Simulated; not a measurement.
# Simulated STM of Co monolayer on Cr(100), started antiferromagnetic, part 2 of 3

Wanted: filled- and empty-state images of Co monolayer on Cr(100), started antiferromagnetic.

Plane-wave DFT, PBE, built-in PAW (the session's first sound run).

So far. Step 2 (Relaxing the slab): The work function of the upper face is 4.52 eV.

### 3. Band densities for the images

This step: plane-wave DFT, PBE, built-in PAW; Tersoff-Hamann images.

In the Tersoff-Hamann model the current follows the density of the states between the Fermi level and the bias, at the tip's place. That density is a faint tail, so the mesh is dense, empty bands are added and converged tightly, and narrow windows give the spectrum.

input.yaml

```yaml
crystal:
  lattice:
    - [4.0729350596, 0.0, 0.0]
    - [0.0, 4.0729350596, 0.0]
    - [0.0, 0.0, 24.1191942446]
  atoms:
    - { symbol: Cr, position: [0.0, 0.5, 0.3524164163], spin: 2.0 }
    - { symbol: Cr, position: [0.5, 0.0, 0.3524164163], spin: 2.0 }
    - { symbol: Cr, position: [0.0, 0.0, 0.4121199033], spin: -2.0 }
    - { symbol: Cr, position: [0.5, 0.5, 0.4121199033], spin: -2.0 }
    - { symbol: Cr, position: [0.0, 0.5, 0.4725347268], spin: 2.0 }
    - { symbol: Cr, position: [0.5, 0.0, 0.4725347268], spin: 2.0 }
    - { symbol: Cr, position: [0.0, 0.0, 0.5310307924], spin: -2.0 }
    - { symbol: Cr, position: [0.5, 0.5, 0.5305194828], spin: -2.0 }
    - { symbol: Cr, position: [0.0, 0.5, 0.5905067605], spin: 2.0 }
    - { symbol: Cr, position: [0.5, 0.0, 0.5905067605], spin: 2.0 }
    - { symbol: Co, position: [0.0, 0.0, 0.6431717491], spin: 3.0 }
    - { symbol: Co, position: [0.5, 0.5, 0.6407730808], spin: -3.0 }
magnetization:
  spin_polarized: true
kpoints:
  mp_grid: { grid: [16, 16, 1] }
hamiltonian:
  xc: pbe
scf:
  occupations: { method: fermi_dirac, width: 0.05 }
  convergence: { dr2_threshold: 1.0e-09 }
  n_extra_bands: 25
efield:
  axis: 3
  dipole_correction: true
  ramp_position: 0.97
  ramp_width: 0.06
output:
  band_densities:
    - { e_range: [-0.1, 0] }
    - { e_range: [-0.5, 0] }
    - { e_range: [-1.0, 0] }
    - { e_range: [0, 0.1] }
    - { e_range: [0, 0.5] }
    - { e_range: [0, 1.0] }
    - { e_range: [-2.0, -1.8] }
    - { e_range: [-1.8, -1.6] }
    - { e_range: [-1.6, -1.4] }
    - { e_range: [-1.4, -1.2] }
    - { e_range: [-1.2, -1.0] }
    - { e_range: [-1.0, -0.8] }
    - { e_range: [-0.8, -0.6] }
    - { e_range: [-0.6, -0.4] }
    - { e_range: [-0.4, -0.2] }
    - { e_range: [-0.2, 0.0] }
    - { e_range: [0.0, 0.2] }
    - { e_range: [0.2, 0.4] }
    - { e_range: [0.4, 0.6] }
    - { e_range: [0.6, 0.8] }
    - { e_range: [0.8, 1.0] }
    - { e_range: [1.0, 1.2] }
    - { e_range: [1.2, 1.4] }
    - { e_range: [1.4, 1.6] }
    - { e_range: [1.6, 1.8] }
    - { e_range: [1.8, 2.0] }
  band_residual_tolerance: 0.0001
  dos: { projected: true, e_range: [-5, 4] }
  write_potential: true
  write_density: true
  volumetric_format: npy
```

Started as:

```bash
$ dft run input.yaml --threads 4 --pin off --max-ram 6144MiB --backend cpu --events-out ev --progress --plain --runs-dir out
```

Numbers of over 12 decimals in the logs are rounded to 6 here.

Output:

```text
Warning: the band count 112 (scf.n_extra_bands) hosts the net moment |M| = 4.0000 μB (N_el = 174) but caps the reachable moment at 2·n_bands − N_el = 50.0000 μB, below the 120 bands that the automatic rule leaves for it — a moment growing past the seed, or the majority channel's smearing tail, pins there with fewer empty majority states than that count leaves; raise or omit scf.n_extra_bands unless the cap is intended
[...]
Crystal: 12 atoms, lattice volume = 400.108 Å³
Basis set: ecut = 420 eV, 7849 PW (Γ)
Bands: 112, of which v1, the nominal top of the filled ones, is band 87 counted from 1 (86 counted from 0)
Symmetry: 8 space group operations
k-points: 45 of 256
[...]
Starting moments: Σ|m| = 26 μB on 12 of 12 sites
[...]
SCF iter   1: F=—  HF=-44046.277408 eV  |F-HF|=—  |Δ(HF+E_count)|=         —  Δρ=9.01e-2 (↑9.01e-2 ↓8.12e-2)  dr2=7.99e1  dr2_m=1.24e1  M=2.683 μB ∫|m|=12.207 μB  β_m=0.90  ethr=3.10e-3  p=-0.000 e·Å  D=-2.86e-7 V/Å  ΔV_dip=0.00 eV  dr2_dipole=5.74e0  V_vac-E_F(+/−)=6.61/6.61 eV  ⟨swp⟩=8.4  Hψ=46969  notcnv=0  defer=14
[...]
SCF iter  20: F=-44023.415925 eV  HF=-44023.415925 eV  |F-HF|=2.18e-11  |Δ(HF+E_count)|=   3.33e-9  Δρ=1.38e-7 (↑1.38e-7 ↓7.99e-8)  dr2=1.62e-10  dr2_m=1.62e-11  M=4.246 μB ∫|m|=17.539 μB  ethr=1.00e-12  p=-0.074 e·Å  D=-3.33e-2 V/Å  ΔV_dip=0.80 eV  dr2_dipole=1.05e-11  V_vac-E_F(+/−)=4.52/3.72 eV  ⟨swp⟩=12.9  Hψ=36271  notcnv=0
SCF 1 converged in 20 iterations: F = -44023.415925 eV  dr2 = 1.62e-10
[...]
NSCF: frozen V_eff on 45 k-points
efield: sawtooth ramp at fractional position 0.9700 (kept from the solve that this one continues, or follows in the run), width 0.0600; the density the first Hamiltonian is built on has a dipole p = -0.074 e·Å; the dipole correction subtracts the counter field D = -3.33e-2 V/Å, which shifts the + side's vacuum level by +0.80 eV against the − side's; the planar-averaged density in the ramp window peaks in size at 9.8e-7 e/Å³
SCF converged after 20 iterations
Magnetization: 4.2455 μB (89.1228 up, 84.8772 down)
Absolute magnetization: 17.5397 μB (∫|ρ↑−ρ↓|, with the PAW one-centre terms)
[...]
Per-site moments (μB) at R_I (Å): [(2.588840, 1.028838), (2.588840, 1.028838), (-1.492746, 1.028838), (-1.487271, 1.028838), (1.002371, 1.019061), (1.002371, 1.019061), (-0.763702, 1.021950), (-0.924622, 1.019061), (0.502677, 0.977640), (0.502677, 0.977640), (1.384864, 0.990060), (-1.447590, 0.977640)]
Free energy (F): -44023.415925 eV
[...]
Internal energy: -44023.344238 eV  (E = F + TS)
E sigma→0 (E₀):  -44023.380082 eV
Entropy (-TS):   -0.071687 eV (-5.974 meV/atom)
Fermi energy:    4.070622 eV
Dipole field:    D = -0.033332 V/Å  (p = -0.073702 e·Å, saw-weighted, corrected)
Work function:   Φ+ = 4.5228 eV   Φ− = 3.7189 eV
[...]
--- Band table (eV; the first three rows and the last of 90) ---
  k-point 0 ↑: bands = [... 83 lower, 3.3951, 3.6019, 3.6019, 3.6374, 3.8525, 3.9160, 4.2302, 4.2512, ... 21 higher]
  k-point 1 ↑: bands = [... 83 lower, 3.3868, 3.5383, 3.5907, 3.7269, 3.8851, 3.9490, 4.2388, 4.2416, ... 21 higher]
  k-point 2 ↑: bands = [... 83 lower, 3.4264, 3.4448, 3.6177, 3.8586, 3.8775, 4.0307, 4.1919, 4.2564, ... 21 higher]
  k-point 44 ↓: bands = [... 83 lower, 3.8034, 4.3087, 4.4042, 4.5424, 4.5424, 4.6293, 4.7675, 4.7675, ... 21 higher]
--- Band densities, each state counted as filled ---
  window                                       electrons  max residual (eV)  cut levels
  e_range: [-0.1, 0]                 0.507812 + 0.285156             3.0e-6           0
  e_range: [-0.5, 0]                 2.886719 + 1.710938             3.0e-6           0
  e_range: [-1, 0]                   6.773438 + 5.582031             3.0e-6           0
  e_range: [0, 0.1]                  0.683594 + 0.171875             9.3e-6           0
  e_range: [0, 0.5]                  4.750000 + 2.648438             2.5e-5           0
  e_range: [0, 1]                  10.140625 + 10.031250             4.9e-5           0
  e_range: [-2, -1.8]                2.195312 + 1.640625             2.8e-6           0
  e_range: [-1.8, -1.6]              2.546875 + 2.179688             2.6e-6           0
  e_range: [-1.6, -1.4]              2.371094 + 2.105469             2.6e-6           0
  e_range: [-1.4, -1.2]              1.894531 + 2.132812             2.7e-6           0
  e_range: [-1.2, -1]                2.832031 + 2.421875             2.7e-6           0
  e_range: [-1, -0.8]                2.160156 + 1.789062             2.5e-6           0
  e_range: [-0.8, -0.6]              1.289062 + 1.253906             2.4e-6           0
  e_range: [-0.6, -0.4]              1.097656 + 1.363281             2.8e-6           0
  e_range: [-0.4, -0.2]              1.152344 + 0.714844             2.5e-6           0
  e_range: [-0.2, 0]                 1.074219 + 0.460938             3.0e-6           0
  e_range: [0, 0.2]                  1.582031 + 0.550781             1.3e-5           0
  e_range: [0.2, 0.4]                2.339844 + 1.187500             1.5e-5           0
  e_range: [0.4, 0.6]                1.800781 + 1.933594             3.8e-5           0
  e_range: [0.6, 0.8]                1.871094 + 2.511719             4.9e-5           0
  e_range: [0.8, 1]                  2.546875 + 3.847656             4.7e-5           0
  e_range: [1, 1.2]                  2.644531 + 3.312500             2.4e-5           0
  e_range: [1.2, 1.4]                2.261719 + 2.824219             4.5e-6           0
  e_range: [1.4, 1.6]                2.097656 + 2.156250             4.1e-6           0
  e_range: [1.6, 1.8]                1.468750 + 2.378906             4.4e-6           0
  e_range: [1.8, 2]                  1.964844 + 1.566406             5.0e-6           0
```

Elapsed: 4.9 min, on 4 threads of AMD EPYC 9R14 (Zen 4), shared host; peak memory 4.2 GiB.

The column dr2 measures how far the density is from self-consistency, as an energy; F and HF (Harris–Foulkes) agree once it is small.

Numbers from this step:

| Item | Value |
| --- | --- |
| energy at zero smearing | -44023.3801 eV |
| total moment | 4.246 μB |
| work function, upper face | 4.523 eV |
| work function, lower face | 3.719 eV |
| dipole along the normal | -0.07370 e·Å |
| decay constant at -0.1 V | 1.106 Å⁻¹ |
| decay constant at -0.5 V | 1.151 Å⁻¹ |
| decay constant at -1 V | 1.175 Å⁻¹ |
| decay constant at +0.1 V | 1.130 Å⁻¹ |
| decay constant at +0.5 V | 1.099 Å⁻¹ |
| decay constant at +1 V | 1.101 Å⁻¹ |
| step between the vacuum levels | 0.8040 eV |

Tip height over the top atom over a1 and a2. Constant current at the density 9.510e-06 e/Å^3, sample bias +0.1 V.

Values in Å, 12 rows by 16 columns, each cell a mean:
```
3.43 3.43 3.44 3.44 3.45 3.46 3.47 3.47 3.47 3.47 3.46 3.46 3.45 3.44 3.44 3.43
3.44 3.44 3.45 3.46 3.47 3.48 3.49 3.50 3.50 3.49 3.49 3.48 3.46 3.45 3.44 3.44
3.44 3.45 3.46 3.48 3.50 3.51 3.53 3.53 3.54 3.53 3.52 3.50 3.49 3.47 3.46 3.45
3.45 3.46 3.48 3.50 3.52 3.54 3.56 3.57 3.57 3.56 3.55 3.53 3.51 3.49 3.47 3.46
3.46 3.47 3.49 3.52 3.54 3.57 3.59 3.60 3.60 3.59 3.58 3.56 3.53 3.50 3.48 3.46
3.46 3.47 3.50 3.52 3.55 3.58 3.60 3.61 3.61 3.60 3.59 3.57 3.54 3.51 3.48 3.47
3.46 3.47 3.49 3.52 3.55 3.57 3.59 3.60 3.61 3.60 3.59 3.56 3.54 3.51 3.48 3.47
3.46 3.47 3.49 3.51 3.54 3.56 3.58 3.59 3.59 3.58 3.57 3.55 3.52 3.50 3.48 3.46
3.45 3.46 3.47 3.49 3.51 3.53 3.55 3.55 3.56 3.55 3.54 3.52 3.50 3.48 3.46 3.45
3.44 3.45 3.46 3.47 3.48 3.50 3.51 3.52 3.52 3.52 3.51 3.49 3.48 3.46 3.45 3.44
3.43 3.44 3.44 3.45 3.46 3.47 3.48 3.48 3.48 3.48 3.47 3.47 3.46 3.45 3.44 3.43
3.43 3.43 3.44 3.44 3.45 3.46 3.46 3.47 3.47 3.46 3.46 3.45 3.45 3.44 3.43 3.43
```
Columns: a1 from 0 to 0.967; rows upwards: a2 from 0 to 0.967.

Tip height over the top atom over a1 and a2. Constant current at the density 1.038e-05 e/Å^3, sample bias +0.1 V, tip polarisation 0.4 along the up spin.

Ten even steps from '0' (3.40 Å) to '9' (3.63 Å), each cell a mean:
```
000000111122222222222111100000
000000111222333333322211100000
000011122233334443333222111000
000111223344445554444332211100
111112234445556665554443221111
111223344556667776665544332211
112233445667778887776654433221
222234456677888888877665443222
222334566788899999888766543322
223344567788999999988776544332
223344567789999999998776544332
223344567788999999988776544332
222334566788999999988766543322
222334456778889998887765443322
122233455667788888776655433222
111223345566677777666554332211
111122334455566666555443322111
001112223344455555444332221110
000011122333444444433322111000
000001112223333333332221110000
000000111122222322222111100000
000000011122222222222111000000
```
Columns: a1 from 0 to 0.967; rows upwards: a2 from 0 to 0.967.

Tip height over the top atom over a1 and a2. Constant current at the density 1.299e-04 e/Å^3, sample bias +1 V.

Ten even steps from '_' (3.44 Å) to '@' (3.58 Å), each cell a mean:
```
@@@@@@@@%%##**++++--::::..__________..::::--++++**##%%@@@@@@
@@@@@@%%%%##**++==----::..__________..::----==++**##%%%%@@@@
%%%%%%%%##****++==----::......__......::----==++****##%%%%%%
########****++++==----::::..........::::----==++++****######
********++++++====------::::::::::::::------====++++++******
++++==============--------------------------==============++
------------------------------------------------------------
::::::::::::--------======================--------::::::::::
..........::::::----======================----::::::........
________....::::----======++++++++++======----::::....______
________....::::----======++++++++++======----::::....______
________....::::----======++++++++++======----::::....______
____........::::----========++++++========----::::........__
....::::::::::------======================------::::::::::..
------------------------==============----------------------
================------------------------------==============
****++++++++======------::::::::::::::------======++++++++**
######******++++==----::::::......::::::----==++++******####
%%%%%%####****++==----::..............::----==++****####%%%%
@@@@%%%%%%##**++==----::....______....::----==++**##%%%%%%@@
@@@@@@@@%%##**++==--::::..__________..::::--==++**##%%@@@@@@
@@@@@@@@%%####**++--::....__________....::--++**####%%@@@@@@
```
Columns: a1 from 0 to 0.967; rows upwards: a2 from 0 to 0.967.

Tip height over the top atom over a1 and a2. Constant current at the density 1.241e-04 e/Å^3, sample bias -1 V, tip polarisation 0.4 along the up spin.

Ten even steps from '0' (3.470 Å) to '9' (3.566 Å), each cell a mean:
```
999987654321100000112345678999
999877654321100000112345677899
888776554321100000112345567788
777665543221100000112234556677
666554433221100000112233445566
444443332211110001111223334444
333322222111111111111122222333
222211111111111111111111111222
000011111111111111111111111000
000000000111111111111100000000
000000000111111111111100000000
000000000111111111111100000000
000000111111111111111111100000
111111111111111111111111111111
332222221111111111111112222223
444433322211111011111222333444
555554433211100000111233445555
776665443221100000112234456667
887766544321100000112344566778
998877654321100000112345677889
999887654321100000112345678899
999987654321100000112345678999
```
Columns: a1 from 0 to 0.967; rows upwards: a2 from 0 to 0.967.

Density over a1 and a2. Constant height 3.5 Å over the top atom, sample bias -1 V.

Ten even steps from '0' (1.05 × 1e-4 e/Å³) to '9' (1.26 × 1e-4 e/Å³), each cell a mean:
```
444433322110000000001122333444
444433322111000000011122333444
333333322221111111112222333333
333333322222222222222222333333
222222333333333333333333322222
222222333444555555544433322222
111122334455666666655443322111
001122334566777877766543322110
000112345567888988876554321100
000012345678899999887654321000
000012345678999999987654321000
000012345678899999887654321000
000112345667889998876654321100
001112344567788888776544321110
111122334456667776665443322111
112222333445555555554433322221
222222333333444444433333322222
333333333222222222222233333333
333333322222111111122222333333
444333322211100000111222333344
444433322110000000001122333444
444433322110000000001122333444
```
Columns: a1 from 0 to 0.967; rows upwards: a2 from 0 to 0.967.

The local density of states 4 A over the top atom by energy, zero at the Fermi level; values in e/(Å³ eV):

```
energy (eV)  mean over the cell  over the first top atom  over the second top atom  over Co (atom 11)  over Cr (atom 9)
      -1.90              4.3e-6                   4.3e-6                    3.6e-6             4.3e-6            4.6e-6
      -1.70              9.6e-6                   9.3e-6                    9.0e-6             9.3e-6            1.0e-5
      -1.50              1.6e-5                   1.7e-5                    1.5e-5             1.7e-5            1.6e-5
      -1.30              1.3e-5                   1.4e-5                    1.3e-5             1.4e-5            1.3e-5
      -1.10              2.2e-5                   2.4e-5                    2.2e-5             2.4e-5            2.2e-5
      -0.90              1.3e-5                   1.3e-5                    1.3e-5             1.3e-5            1.3e-5
      -0.70              1.5e-5                   1.7e-5                    1.4e-5             1.7e-5            1.5e-5
      -0.50              2.4e-5                   2.8e-5                    2.5e-5             2.8e-5            2.3e-5
      -0.30              6.2e-5                   5.9e-5                    7.1e-5             5.9e-5            6.0e-5
      -0.10              5.9e-5                   5.7e-5                    6.5e-5             5.7e-5            5.7e-5
      -0.05              4.4e-5                   4.5e-5                    4.7e-5             4.5e-5            4.2e-5
       0.05              3.1e-5                   2.6e-5                    3.8e-5             2.6e-5            2.9e-5
       0.10              6.2e-5                   5.7e-5                    7.3e-5             5.7e-5            5.9e-5
       0.30              4.5e-5                   4.3e-5                    5.1e-5             4.3e-5            4.3e-5
       0.50              4.8e-5                   6.9e-5                    3.4e-5             6.9e-5            4.5e-5
       0.70              2.2e-5                   2.4e-5                    2.6e-5             2.4e-5            1.9e-5
       0.90              4.0e-5                   5.3e-5                    3.5e-5             5.3e-5            3.6e-5
       1.10              3.3e-5                   3.6e-5                    3.4e-5             3.6e-5            3.1e-5
       1.30              7.7e-5                   8.3e-5                    7.3e-5             8.3e-5            7.5e-5
       1.50              5.1e-5                   5.8e-5                    4.8e-5             5.8e-5            4.9e-5
       1.70              1.1e-4                   1.1e-4                    1.2e-4             1.1e-4            1.1e-4
```

Table of spin polarisation of the vacuum states at 4 A by energy, zero at the Fermi level:

```
energy (eV)  mean over the cell  over the first top atom  over the second top atom  over Co (atom 11)  over Cr (atom 9)
      -1.90             -0.0647                   0.0516                    -0.167             0.0516           -0.0741
      -1.70             -0.0363                  0.00362                   -0.0902            0.00362           -0.0303
      -1.50               0.203                    0.280                     0.146              0.280             0.191
      -1.30              0.0288                    0.301                    -0.235              0.301            0.0226
      -1.10              0.0917                    0.293                    -0.104              0.293            0.0838
      -0.90              -0.120                    0.179                    -0.441              0.179            -0.113
      -0.70               0.118                    0.648                    -0.522              0.648             0.126
      -0.50              0.0120                    0.731                    -0.797              0.731            0.0108
      -0.30               0.474                    0.833                     0.160              0.833             0.482
      -0.10               0.355                    0.484                     0.241              0.484             0.356
      -0.05              0.0981                    0.241                   -0.0301              0.241            0.0945
       0.05               0.191                   0.0523                     0.297             0.0523             0.186
       0.10              -0.405                   -0.605                    -0.227             -0.605            -0.418
       0.30              -0.439                   -0.678                    -0.163             -0.678            -0.483
       0.50              -0.676                   -0.890                    -0.167             -0.890            -0.712
       0.70              -0.155                   -0.701                     0.365             -0.701            -0.167
       0.90              -0.231                   -0.504                     0.139             -0.504            -0.213
       1.10              -0.317                   -0.433                    -0.173             -0.433            -0.329
       1.30              0.0902                   0.0644                    0.0880             0.0644             0.104
       1.50             -0.0432                 -0.00454                    -0.132           -0.00454           -0.0247
       1.70              -0.431                   -0.370                    -0.472             -0.370            -0.439
```

States from 0 to 0.1 eV. Planar mean of the window's density against height over the top atom:

```
height over the top atom (Å)  planar mean of the window's density (e/Å³)
                        1.50                                      6.6e-4
                        1.75                                      4.1e-4
                        2.00                                      2.4e-4
                        2.25                                      1.4e-4
                        2.50                                      8.5e-5
                        2.75                                      4.9e-5
                        3.00                                      2.9e-5
                        3.25                                      1.7e-5
                        3.50                                      9.5e-6
                        3.75                                      5.4e-6
                        4.00                                      3.1e-6
                        4.25                                      1.8e-6
                        4.50                                      9.9e-7
                        4.75                                      5.6e-7
                        5.00                                      3.1e-7
                        5.25                                      1.8e-7
                        5.50                                      9.9e-8
                        5.75                                      5.5e-8
                        6.00                                      3.1e-8
                        6.25                                      1.7e-8
                        6.50                                      9.8e-9
                        6.75                                      5.5e-9
                        7.00                                      3.0e-9
```

(Part 2 of 3 ends here.)

[Logs are printed without paths, hosts, clocks, repeated set-up lines and the standing remarks that a program may print on its own settings, such as how far it seeks lower states.]

[Hosts, paths, dates, database ids (printed as entryN), source tags and the programs' standing remarks are cut or masked in the printed files.]
